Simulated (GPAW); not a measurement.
Computed results, one entry a study.

```json
{"subject": "1T-ZrSeTe monolayer: simulated STM images", "lattice_ang": [[3.8771, 0.0, 0.0], [-1.9385, 3.3576, 0.0], [0.0, 0.0, 17.37]], "atoms": [["Te", 0.6667, 0.3333, 0.403], ["Zr", 1.0, 1.0, 0.5117], ["Se", 0.3333, 0.6667, 0.597]], "method": "GPAW, PAW setups; slab in vacuum (and 1 further level or step)", "program": "GPAW 26.7.0", "settings_of_one_run": "mode pw, cutoff 400 eV, PBE, k mesh (9, 9), fermi-dirac smearing, smearing width 0.05 eV, nbands 160, dipole on, probe 4.8 Å, height 3 Å, vac 7 Å, STM (-0.5, 0.5) V", "cost": "3 runs, 7.5 min in all on 1 thread of Arm Neoverse V1, shared host (the runs of this entry)", "notes": "A level lies at the Fermi level, so the layer came out without a gap at this level of theory, however far the next level lies. The layer’s cell and atoms come from the relaxation; spin-orbit coupling and temperature are left out.", "results": {"work_function_upper_and_lower_face": "4.922 and 4.902 eV", "dipole_along_the_normal": "-0.00165 e Å", "corrugation_at_0p5_v": "0.794 Å"}}
```

[Logs are printed without paths, hosts, clocks, repeated set-up lines and the standing remarks that a program may print on its own settings, such as how far it seeks lower states.]

[Hosts, paths, dates, database ids (printed as entryN), source tags and the programs' standing remarks are cut or masked in the printed files.]
